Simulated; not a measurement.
Computed results, one entry a study.

```
! title: Simulated STM of Ti(0001)-(√3×√3)R30°-I, fcc site
! method: plane-wave DFT, PBE-D3(BJ), built-in PAW; Tersoff-Hamann images (and 3 further levels or steps)
! program: unnamed code
! settings of one run: cutoff 420 eV, 12×12×1 k-mesh, Fermi-Dirac occupations, smearing width 0.05 eV, surface Ti(0001)-(√3×√3)R30°-I, fcc site, biases (-0.1, -0.5, -1, 0.1, 0.5, 1) V, heights (3, 5) Å, PAW set soft 2
! cost: 6 runs, 5.1 min in all on 4 threads of Intel Xeon Platinum 8488C (Sapphire Rapids), shared host (the runs of this entry)
! notes: The program’s warnings: xc potential rough in thin density. Windows of 0.1 eV or less hold few states of the mesh, so their images are sensitive to sampling. The in-plane cell was held at the value typed in, not relaxed. Spin-orbit coupling is left out, which matters for the bands of elements this heavy.
! work function: 3.77 eV
! filled states, sample bias -0.1 V, setpoint the mean density at 3 Å: corrugation 0.38 Å, highest over I
! filled states, sample bias -0.1 V, setpoint the mean density at 5 Å: corrugation 0.19 Å, highest over I
! filled states, sample bias -0.5 V, setpoint the mean density at 3 Å: corrugation 0.56 Å, highest over I
! filled states, sample bias -0.5 V, setpoint the mean density at 5 Å: corrugation 0.21 Å, highest over I
! filled states, sample bias -1 V, setpoint the mean density at 3 Å: corrugation 0.67 Å, highest over I
! filled states, sample bias -1 V, setpoint the mean density at 5 Å: corrugation 0.26 Å, highest over I
! empty states, sample bias +0.1 V, setpoint the mean density at 3 Å: corrugation 0.38 Å, highest over I
! empty states, sample bias +0.1 V, setpoint the mean density at 5 Å: corrugation 0.082 Å, highest over I
! empty states, sample bias +0.5 V, setpoint the mean density at 3 Å: corrugation 0.70 Å, highest over I
! empty states, sample bias +0.5 V, setpoint the mean density at 5 Å: corrugation 0.24 Å, highest over I
! empty states, sample bias +1 V, setpoint the mean density at 3 Å: corrugation 0.76 Å, highest over I
! empty states, sample bias +1 V, setpoint the mean density at 5 Å: corrugation 0.25 Å, highest over I
CELL_PARAMETERS angstrom
5.10955 0.00000 0.00000
2.55477 4.42500 0.00000
0.00000 0.00000 26.55610
ATOMIC_POSITIONS crystal
Ti 0.00000 0.33333 0.32008
Ti 0.33333 0.66667 0.32008
Ti 0.66667 0.00000 0.32008
Ti 0.00000 0.00000 0.40828
Ti 0.33333 0.33333 0.40828
Ti 0.66667 0.66667 0.40828
Ti 0.00238 0.33095 0.49523
Ti 0.33333 0.66905 0.49523
Ti 0.66428 0.00000 0.49523
Ti 0.98795 0.00000 0.57695
Ti 0.33333 0.34539 0.57695
Ti 0.67872 0.65461 0.57695
I 0.33333 0.00000 0.66065
```

[Logs are printed without paths, hosts, clocks, repeated set-up lines and the standing remarks that a program may print on its own settings, such as how far it seeks lower states.]

[Hosts, paths, dates, database ids (printed as entryN), source tags and the programs' standing remarks are cut or masked in the printed files.]
